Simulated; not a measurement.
## Ga1-xAlxN: energy of mixing

What does it cost to mix the two end members?

Calculated with an electronic-structure code, r2SCAN, PAW files of the set soft_1, cutoff 600 eV, Fermi–Dirac smearing 0.02 eV, k-mesh 5×5×5, no spin polarisation, no spin-orbit coupling.

Each composition is one ordered cell of the wurtzite structure with 8 sites to fill (x is the share of Al on the Ga sites), chosen so that its near-neighbour pairs are as close to random as the cell allows, with cell and atoms relaxed. The cell at x = 0.125: a = 6.3457 Å, b = 6.3457 Å, c = 5.1613 Å, α = 90.00°, β = 90.00°, γ = 120.00°.

| x | formula | space group | mixing energy for each mixed site (meV) |
| --- | --- | --- | --- |
| 0 | GaN | P6_3mc | 0.0 |
| 0.125 | AlGa7N8 | P3m1 | 3.6 |
| 0.25 | AlGa3N4 | Cmc2_1 | 5.9 |
| 0.375 | Al3Ga5N8 | Cm | 8.2 |
| 0.5 | AlGaN2 | Cc | 7.5 |
| 0.75 | Al3GaN4 | Cmc2_1 | 6.2 |
| 0.875 | Al7GaN8 | P3m1 | 4.1 |
| 1 | AlN | P6_3mc | 0.0 |

**Question.** Fit the trend and give the value at x = 0.625, a row left out above.

The law is y = (1 − x) y0 + x y1 − b x(1 − x). With w = x(1 − x) and δ the distance of each inner row from the straight line, b = −Σδw/Σw².

```csv
x,w,δ
0.125,0.1094,3.6
0.25,0.1875,5.9
0.375,0.2344,8.2
0.5,0.2500,7.5
0.75,0.1875,6.2
0.875,0.1094,4.1
```

Σδw = 6.908 and Σw² = 0.2117, so b = −33 meV. At x = 0.625 the law gives 7.6 meV. The run itself gives 8.5 meV, so the estimate misses by 0.9 meV; the fitted rows themselves lie up to 0.7 meV off the law.

The interaction parameter of a regular solution is Ω = −b = 33 meV for each mixed site. It is positive, and Ω/2k_B = 189 K is the top of the miscibility gap in that model, a rough figure that leaves out vibrations, ordering and substrate strain.

One small ordered cell stands for each composition, so a random alloy may differ.

Wall times in the study that this comes from, which may hold more runs than are used here (cell relaxation and bands, r2SCAN, 16 atoms, k-mesh 5×5×5, cutoff 600 eV), on shared hosts:

| formula | hardware | wall time |
| --- | --- | --- |
| GaN | 4 threads of Arm Neoverse V1 | 1.8 min |
| AlGa7N8 | 4 threads of Arm Neoverse V2 | 2.2 min |
| AlGa3N4 | 4 threads of Arm Neoverse V1 | 3.4 min |
| Al3Ga5N8 | 4 threads of Arm Neoverse V2 | 3.4 min |
| AlGaN2 | 4 threads of Arm Neoverse V2 | 3.7 min |
| Al5Ga3N8 | 4 threads of Arm Neoverse V2 | 3 min |
| Al3GaN4 | 4 threads of Arm Neoverse V1 | 2.4 min |
| Al7GaN8 | 4 threads of Arm Neoverse V2 | 68 s |
| AlN | 4 threads of Arm Neoverse V1 | 51 s |

[Logs are printed without paths, hosts, clocks, repeated set-up lines and the standing remarks that a program may print on its own settings, such as how far it seeks lower states.]
